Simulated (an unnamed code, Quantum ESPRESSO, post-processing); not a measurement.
Records of electronic-structure calculations.

**1 layers of Nb in Na(110), on the host's sites: ballistic transmission**

The cell holds 14 atoms: 13 Na and 1 Nb. Cell: a = 4.200 Å, b = 3.637 Å, c = 40.075 Å, α = 90.0°, β = 90.0°, γ = 54.7°. It derives from Na. Regions: left lead, 6 atoms (6 Na); channel, 2 atoms (1 Nb and 1 Na); right lead, 6 atoms (6 Na). The structure is stacked along c, and the current runs across the ab planes.

| Quantity | Value |
| --- | --- |
| method | plane-wave DFT, LDA, GBRV ultrasoft pseudopotentials (and 3 further levels or steps) |
| program | Quantum ESPRESSO 7.5, the unnamed code and post-processing |
| settings of one run | cutoff 40 Ry, smearing, Marzari-Vanderbilt smearing, smearing width 0.01 Ry, SCF threshold 1.00e-7 Ry, gbrv-lda-1.5 potentials, 7×8×1 k-mesh, mpi ranks 4, pools 4, omp threads 1, 1 layers |
| notes | Points with over 2.5 times the mean carry 50 % of T, so the mean leans on few points, and the mesh was not tested. The geometry is as built, not relaxed, and the leads are short. |
| conductance from T at the Fermi level, a cell (G₀ = 2e²/h) | 0.216 G₀ |
| conductance per area | 134 S/μm² |
| lead channels per spin | 0.90 |
| the same conductance by the unnamed code | 0.217 G₀ |

The junction conducts 0.216 G₀ a cell at the Fermi level (LDA, GBRV ultrasoft). At the Fermi level the junction passes 24 % of what the leads offer.

Wall times in the study that this comes from, which may hold more runs than are used here (LDA, Na13Nb, 14 atoms), on shared hosts:

| program | run | k-mesh | cutoff | hardware | wall time |
| --- | --- | --- | --- | --- | --- |
| unnamed code | SCF and transmission | 7×8×1 | 420 eV | 4 threads of Arm Neoverse V2 | 65 s |

Each time is that of one step. Some steps read the files of earlier runs, which need not all be listed here.

[Hosts, paths, dates, database ids (printed as entryN), source tags and the programs' standing remarks are cut or masked in the printed files.]

[Maps of the electrostatic potential energy from the unnamed code leave out the sawtooth potential of an applied field or a dipole correction, so their vacuum need not be flat; planar profiles and work functions include it.]
